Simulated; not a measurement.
**Gaps and forces of random alloy of the tetragonal HfO2-TiO2 line, x = 0.0625 (96 atoms) up the ladder of functionals**

What does exact exchange change in random alloy of the tetragonal HfO2-TiO2 line, x = 0.0625 (96 atoms)?

Method: Kohn-Sham DFT, PBE, PAW (set soft_2), plane waves.

Most raw output is cut from this account.

## Step 1: The starting structure

The cell holds 96 atoms: 30 Hf, 64 O and 2 Ti. Cell: a = 10.122 Å, b = 10.122 Å, c = 10.427 Å, α = 90.0°, β = 90.0°, γ = 90.0°. It derives from HfO2 (tetragonal HfO2-TiO2) and TiO2, repeated 2×2×2. Tetragonal HfO2-TiO2: 96 atoms, 2 of 32 Hf sites given to Ti at random, cell and internal coordinates interpolated linearly between the end members (Vegard's rule); not relaxed, displaced by a Gaussian of 0.02 Å. Lattice constants are starting values near those of PBE.

What the set-up can't give: The host structure and its lattice constant were typed by rule, without a check against the phase diagram. The Brillouin zone is sampled at Γ only, in a cell whose shortest periodic width is 10 Å. No spin–orbit coupling is included, so levels derived from the heavy atoms are approximate.

## Step 2: Plane-wave single point

This run is the reference for what follows, at a cutoff of 420 eV.

Input file input.yaml:

```yaml
crystal:
  lattice:
    - [10.12207, 0.0, 0.0]
    - [0.0, 10.12207, 0.0]
    - [0.0, 0.0, 10.42705]
  atoms:
    - { symbol: Hf, position: [0.25321, 0.37379, 0.12399] }
    - { symbol: Hf, position: [0.24788, 0.12671, 0.37059] }
    - { symbol: O, position: [0.12845, 0.9985, 0.02561] }
    - { symbol: O, position: [0.12451, 0.00289, 0.27105] }
    - { symbol: O, position: [0.37436, 0.99924, 0.47717] }
    - { symbol: O, position: [0.37283, 0.99966, 0.22332] }
    - { symbol: Hf, position: [8.0e-05, 0.12615, 0.12289] }
    - { symbol: Hf, position: [0.00226, 0.37678, 0.37596] }
    - { symbol: O, position: [0.37678, 0.24865, 0.02476] }
    - { symbol: O, position: [0.37315, 0.24947, 0.27602] }
    - { symbol: O, position: [0.12363, 0.24922, 0.47368] }
    - { symbol: O, position: [0.12333, 0.24867, 0.22498] }
    - { symbol: Ti, position: [0.24779, 0.37546, 0.62818] }
    - { symbol: Hf, position: [0.25147, 0.12462, 0.8733] }
    - { symbol: O, position: [0.12352, 0.00334, 0.5251] }
    - { symbol: O, position: [0.12374, 0.00038, 0.77903] }
    - { symbol: O, position: [0.37524, 0.00122, 0.97558] }
    - { symbol: O, position: [0.3743, 0.99774, 0.72433] }
    - { symbol: Hf, position: [0.99959, 0.12616, 0.62661] }
    - { symbol: Hf, position: [0.00184, 0.37556, 0.8767] }
    - { symbol: O, position: [0.37351, 0.25248, 0.52598] }
    - { symbol: O, position: [0.37441, 0.25097, 0.77486] }
    - { symbol: O, position: [0.12724, 0.253, 0.97919] }
    - { symbol: O, position: [0.12224, 0.24715, 0.72403] }
    - { symbol: Hf, position: [0.25032, 0.87673, 0.12561] }
    - { symbol: Hf, position: [0.246, 0.62439, 0.37659] }
    - { symbol: O, position: [0.12545, 0.50151, 0.02457] }
    - { symbol: O, position: [0.1246, 0.50037, 0.27579] }
    - { symbol: O, position: [0.37539, 0.50024, 0.47371] }
    - { symbol: O, position: [0.37575, 0.50024, 0.22717] }
    - { symbol: Hf, position: [0.00237, 0.62537, 0.12428] }
    - { symbol: Hf, position: [0.99874, 0.87584, 0.37515] }
    - { symbol: O, position: [0.37432, 0.75009, 0.02381] }
    - { symbol: O, position: [0.37638, 0.74912, 0.27735] }
    - { symbol: O, position: [0.1258, 0.75117, 0.4729] }
    - { symbol: O, position: [0.12533, 0.75146, 0.22317] }
    - { symbol: Hf, position: [0.24947, 0.87506, 0.62237] }
    - { symbol: Hf, position: [0.25062, 0.62667, 0.87335] }
    - { symbol: O, position: [0.12569, 0.49741, 0.52493] }
    - { symbol: O, position: [0.12181, 0.50222, 0.77578] }
    - { symbol: O, position: [0.37495, 0.49847, 0.97744] }
    - { symbol: O, position: [0.37889, 0.49633, 0.72737] }
    - { symbol: Hf, position: [0.00322, 0.62567, 0.6227] }
    - { symbol: Hf, position: [0.00171, 0.87464, 0.87384] }
    - { symbol: O, position: [0.37257, 0.75109, 0.52652] }
    - { symbol: O, position: [0.37377, 0.75103, 0.77281] }
    - { symbol: O, position: [0.12658, 0.75009, 0.97464] }
    - { symbol: O, position: [0.1248, 0.75172, 0.72644] }
    - { symbol: Hf, position: [0.75105, 0.37527, 0.12515] }
    - { symbol: Hf, position: [0.75122, 0.12546, 0.37631] }
    - { symbol: O, position: [0.62439, 0.99519, 0.02699] }
    - { symbol: O, position: [0.62932, 0.00087, 0.27481] }
    - { symbol: O, position: [0.87473, 0.99976, 0.47503] }
    - { symbol: O, position: [0.87278, 0.99898, 0.22309] }
    - { symbol: Hf, position: [0.50049, 0.12441, 0.12595] }
    - { symbol: Hf, position: [0.49965, 0.37695, 0.37541] }
    - { symbol: O, position: [0.87933, 0.24625, 0.02376] }
    - { symbol: O, position: [0.87678, 0.255, 0.27452] }
    - { symbol: O, position: [0.62509, 0.24955, 0.47755] }
    - { symbol: O, position: [0.62443, 0.25134, 0.22439] }
    - { symbol: Hf, position: [0.74749, 0.37562, 0.62597] }
    - { symbol: Hf, position: [0.75256, 0.12478, 0.87382] }
    - { symbol: O, position: [0.62611, 0.00048, 0.52554] }
    - { symbol: O, position: [0.62486, 0.00229, 0.77571] }
    - { symbol: O, position: [0.87876, 0.0022, 0.97626] }
    - { symbol: O, position: [0.87178, 0.00119, 0.72581] }
    - { symbol: Hf, position: [0.5016, 0.12706, 0.62423] }
    - { symbol: Hf, position: [0.50163, 0.37389, 0.87875] }
    - { symbol: O, position: [0.87237, 0.24652, 0.52183] }
    - { symbol: O, position: [0.87324, 0.24779, 0.77875] }
    - { symbol: O, position: [0.62435, 0.24735, 0.97714] }
    - { symbol: O, position: [0.62384, 0.24756, 0.72668] }
    - { symbol: Hf, position: [0.75123, 0.87414, 0.1277] }
    - { symbol: Hf, position: [0.75026, 0.62819, 0.37596] }
    - { symbol: O, position: [0.62808, 0.50022, 0.02266] }
    - { symbol: O, position: [0.62984, 0.49892, 0.27462] }
    - { symbol: O, position: [0.87362, 0.4996, 0.47547] }
    - { symbol: O, position: [0.8754, 0.50131, 0.22844] }
    [... 12 atom lines left out ...]
    - { symbol: Hf, position: [0.50165, 0.62805, 0.62646] }
    - { symbol: Hf, position: [0.50175, 0.87327, 0.87334] }
    - { symbol: O, position: [0.87215, 0.75243, 0.52451] }
    - { symbol: O, position: [0.87777, 0.74846, 0.77416] }
    - { symbol: O, position: [0.62519, 0.75182, 0.97512] }
    - { symbol: O, position: [0.62542, 0.75003, 0.72534] }
kpoints:
  mp_grid: { grid: [1, 1, 1] }
hamiltonian:
  xc: pbe
scf:
  occupations: { method: gaussian, width: 0.025 }
output:
  forces: true
  stress: true
  populations: true
  dos:
    method: { smearing: { sigma: 0.08 } }
    de: 0.1
    projected: { site_lists: { Hf: [Hf], O: [O], Ti: [Ti] } }
  eigenvalues: true
  write_density: true
  write_potential: true
  volumetric_format: npy
```

Run with:

```sh
> dft run input.yaml --threads 4 --pin off --max-ram 8192MiB --backend cpu --events-out ev --progress --plain --runs-dir out
```

Wall time 41 s (4 threads of Arm Neoverse V2, shared host); peak memory 2.1 GiB; 2.7 min of CPU time.

Read from the output:

| Item | Value |
| --- | --- |
| free energy | -513118.9297 eV |
| free energy per atom | -5344.9889 eV/atom |
| SCF cycles | 11 |
| pressure | 2.472 GPa |
| r.m.s. force component | 0.4614 eV/Å |
| longest force | 2.123 eV/Å |
| Fermi energy | 15.69 eV |
| gap (highest filled to lowest empty level) | 2.27 eV |
| spilling of the projection | 0.002539 |

The r.m.s. force component of 0.46 eV/Å and the pressure of 2.5 GPa set the scale for the differences below.

## Step 3: Functional HSE06

HSE06 mixes in a quarter of exact exchange at short range, which counters self-interaction, at a higher cost.

This step: Kohn-Sham DFT, HSE06, PAW (set soft_2), plane waves.

Changes to input.yaml since step 2:

```diff
@@ -10,3 +10,3 @@
 hamiltonian:
-  xc: pbe
+  xc: hse06
 scf:
@@ -22,4 +22 @@
   eigenvalues: true
-  write_density: true
-  write_potential: true
-  volumetric_format: npy
```

It took 12 min on 4 threads; peak memory 5.6 GiB; 46 min of CPU time.

The program notes that the exchange threshold is loose for the stress and the SCF threshold is loose for the stress.

Forces differ from the reference by 48 meV/Å r.m.s., 10 % of their size; the pressure by -6.2 GPa and the gap by +1.5 eV. It took 12 min and 25 cycles; the reference's time can't be set against it, since the two runs asked for unlike analyses.

The run gave:

| Property | Result |
| --- | --- |
| free energy | -513122.6735 eV |
| free energy per atom | -5345.0278 eV/atom |
| SCF cycles | 25 |
| pressure | -3.755 GPa |
| r.m.s. force component | 0.5006 eV/Å |
| longest force | 2.365 eV/Å |
| Fermi energy | 15.39 eV |
| gap (highest filled to lowest empty level) | 3.767 eV |
| spilling of the projection | 0.00289 |

Length of the force by element:

```csv
element,coordination,atoms,mean length of the force (eV/Å),spread,least,most
Hf,all,30,0.747,0.280,0.244,1.57
O,all,64,0.731,0.525,0.0738,2.36
Ti,all,2,0.798,0.158,0.640,0.956
```

Löwdin charges by element (they lack the spilled electrons, 0.036 e an atom on average):

```csv
element,coordination,atoms,mean charge (e),spread,least,most
Hf,all,30,1.59,0.0068,1.58,1.60
O,all,64,-0.743,0.0069,-0.758,-0.727
Ti,all,2,1.65,8.0e-4,1.65,1.65
```

Density of states as counts of states in windows of 1 eV (from the Fermi level), total and the larger projections:

```csv
from (eV),to (eV),total,O p,Hf d,Hf f
-18,-16,0.0,0.0,0.0,0.0
-16,-15,47.1,0.1,0.0,46.9
-15,-14,373.0,0.8,0.2,371.0
-14,-9,0.0,0.0,0.0,0.0
-9,-8,3.5,2.3,0.9,0.0
-8,-7,12.2,8.9,2.1,0.0
-7,-6,78.7,57.6,17.6,0.1
-6,-5,63.3,48.6,9.2,0.2
-5,-4,88.6,75.3,8.1,0.2
-4,-3,59.2,51.6,4.9,0.2
-3,-2,71.3,65.6,3.6,0.2
-2,-1,7.2,6.9,0.1,0.0
-1,1,0.0,0.0,0.0,0.0
1,2,5.9,0.5,0.2,0.0
2,3,8.0,1.1,0.6,0.0
3,4,6.1,0.9,0.7,0.0
4,5,20.3,1.2,17.8,0.0
```

The curve was stored every 0.10 eV, coarse against its broadening of 0.08 eV, so these counts are rough.

Between -26 and -18 eV lie 128 more states.

The stored curve holds about 932 of the 1188 electrons; the rest, give or take the few that broadening carries across the Fermi level, lie in deeper levels below its range.

The levels nearest the highest filled one (over half full), pooled over k-points and spins:

```csv
level less the highest filled one (eV),occupation
-0.129,2
-0.102,2
-0.0727,2
-0.069,2
-0.014,2
0,2
3.77,0
3.83,0
3.89,0
3.95,0
4.71,0
4.84,0
```

## Step 4: Functional r2SCAN (500 eV)

The meta-GGA r2SCAN uses the kinetic energy density as well as the density and its gradient. Besides, the cutoff goes from 420 to 500 eV.

This step: Kohn-Sham DFT, r2SCAN, PAW (set soft_2), plane waves.

Changes to input.yaml since step 3:

```diff
@@ -10,3 +10,3 @@
 hamiltonian:
-  xc: hse06
+  xc: r2scan
 scf:
```

Wall time 73 s (4 threads); peak memory 3.7 GiB; 4.8 min of CPU time.

Forces differ from the reference by 38 meV/Å r.m.s., 8.1 % of their size; the pressure by -5.9 GPa and the gap by +0.30 eV. It took 73 s and 11 cycles; the reference's time can't be set against it, since the two runs asked for unlike analyses.

## Step 5: Functional LDA

LDA has no gradient correction and tends to overbind.

This step: Kohn-Sham DFT, LDA, PAW (set soft_2), plane waves.

Changes to input.yaml since step 4:

```diff
@@ -10,3 +10,3 @@
 hamiltonian:
-  xc: r2scan
+  xc: lda
 scf:
```

Wall time 38 s (4 threads); peak memory 2 GiB; 2.5 min of CPU time.

Forces differ from the reference by 62 meV/Å r.m.s., 14 % of their size; the pressure by -14 GPa and the gap by -0.053 eV.

## Step 6: Functional PBEsol

PBEsol restores the gradient expansion of exchange for slowly varying densities and usually gives shorter bonds in solids than PBE.

This step: Kohn-Sham DFT, PBEsol, PAW (set soft_2), plane waves.

Changes to input.yaml since step 5:

```diff
@@ -10,3 +10,3 @@
 hamiltonian:
-  xc: lda
+  xc: pbesol
 scf:
```

Run time: 38 s. Hardware: 4 threads; peak memory 2.1 GiB; 2.4 min of CPU time.

Forces differ from the reference by 29 meV/Å r.m.s., 6.2 % of their size; the pressure by -7.7 GPa and the gap by -0.010 eV.

## Step 7: A run with a doubtful setting

A doubtful change is made on purpose, to see how the program answers.

This step: Kohn-Sham DFT, PBE, PAW (set soft_2), plane waves.

input.yaml, the sections that differ from step 6:

```yaml
hamiltonian:
  xc: pbe
scf:
  occupations: { method: gaussian, width: 1.0 }
  max_iter: 80
output:
  forces: true
# crystal, kpoints: as in step 6
```

Elapsed: 24 s, on 4 threads; peak memory 2.1 GiB; 92 s of CPU time.

The SCF closed, but on a changed input, so its numbers are not taken as the system's.

The fault in the input: a smearing of electronvolts (scf.occupations.width = 1.0). The fix is to set scf.occupations.width back to 0.025.

How far it lies from the reference, the plane-wave single point:

| Item | Value |
| --- | --- |
| r.m.s. difference of force components | 75.54 meV/Å |
| longest difference of force vectors | 335.9 meV/Å |
| force difference over r.m.s. force | 16.37 % |

## Step 8: All settings compared

Each row is set against the plane-wave reference (Kohn-Sham DFT, PBE, PAW (set soft_2), plane waves; r.m.s. force component 0.461 eV/Å). Times are for 4 threads of Arm Neoverse V2, shared host. The reference's time includes grids, which some other runs skip.

```csv
run,"Δ force, r.m.s. (meV/Å)",share of r.m.s. force (%),Δ pressure (GPa),Δ gap (eV),cycles,time,host memory (GiB)
reference,-,-,-,-,11,41 s,2.1
functional HSE06,48.1,10.4,-6.23,1.50,25,12 min,5.6
functional r2SCAN (500 eV),37.6,8.14,-5.88,0.298,11,73 s,3.7
functional LDA,62.3,13.5,-14.1,-0.0533,11,38 s,2.0
functional PBEsol,28.6,6.21,-7.71,-0.0104,11,38 s,2.1
```

## Step 9: The reference in detail

With the settings judged, the reference run is read for its physics.

Length of the force by element:

```csv
element,coordination,atoms,mean length of the force (eV/Å),spread,least,most
Hf,all,30,0.709,0.262,0.235,1.43
O,all,64,0.677,0.463,0.0748,2.12
Ti,all,2,0.732,0.128,0.604,0.861
```

Löwdin charges by element (they lack the spilled electrons, 0.031 e an atom on average):

```csv
element,coordination,atoms,mean charge (e),spread,least,most
Hf,all,30,1.45,0.006,1.44,1.46
O,all,64,-0.677,0.0068,-0.694,-0.658
Ti,all,2,1.46,6.0e-4,1.46,1.46
```

Density of states as counts of states in windows of 1 eV (from the Fermi level), total and the larger projections:

```csv
from (eV),to (eV),total,O p,Hf d
-10,-7,0.0,0.0,0.0
-7,-6,6.5,4.2,1.6
-6,-5,79.7,57.2,18.6
-5,-4,66.1,48.9,11.5
-4,-3,94.3,79.3,9.0
-3,-2,64.5,55.4,6.2
-2,-1,72.7,67.3,3.3
-1,0,0.1,0.1,0.0
0,1,0.0,0.0,0.0
1,2,8.0,0.9,0.2
2,3,12.0,1.9,1.3
3,4,11.8,0.8,10.3
4,5,107.4,13.4,89.4
```

The curve was stored every 0.100 eV, coarse against its broadening of 0.08 eV, so these counts are rough.

Between -26 and -10 eV lie 548 more states.

The stored curve holds about 932 of the 1188 electrons; the rest, give or take the few that broadening carries across the Fermi level, lie in deeper levels below its range.

The levels nearest the highest filled one (over half full), pooled over k-points and spins:

```csv
level less the highest filled one (eV),occupation
-0.112,2
-0.0777,2
-0.0636,2
-0.058,2
-0.0097,2
0,2
2.27,0
2.32,0
2.38,0
2.43,0
3.34,0
3.46,0
```

Valence density in the ac plane at fractional y = 0.374, with atoms of Hf and Ti within 0.2 Å of it. It is the smooth field of the valence electrons, not physical close to the nuclei.

Ten steps, logarithmic in the rise over the least value, from '0' (0 e/Å³) to '9' (29 e/Å³), each cell a mean:
```
3211000000011232100000000112
7631000000014776310000000147
9851000000026998410000000269
9741000000015897410000000258
5420000000012454100000000124
1000000000000000000000000000
0000011110000000001123210000
0000135641000000001477621000
0000157763000000002699841000
0000146652000000002689731000
0000013321000000001345310000
0000000000000000000011000000
3210000000011222100000000112
7631000000014776300000000146
9851000000026998410000000269
9741000000026897410000000258
5420000000013554200000000124
1100000000000111000000001101
0000012221000000001122210000
0000146763100000001467631000
0000269985100000002699841000
0000158974100000002589741000
0000125542100000001355420000
0000001110100000000011100000
```
Columns run along a (10.1 Å), rows up along c (10.4 Å). Atoms in or near the plane, at fractional coordinates: Hf at (0.25, 0.12), Hf at (0.00, 0.38), Ti at (0.25, 0.63), Hf at (0.00, 0.88), Hf at (0.75, 0.13), Hf at (0.50, 0.38), Hf at (0.75, 0.63), Hf at (0.50, 0.88).

(Part 1 of 2 ends here.)

[Logs are printed without paths, hosts, clocks, repeated set-up lines and the standing remarks that a program may print on its own settings, such as how far it seeks lower states.]

[Hosts, paths, dates, database ids (printed as entryN), source tags and the programs' standing remarks are cut or masked in the printed files.]
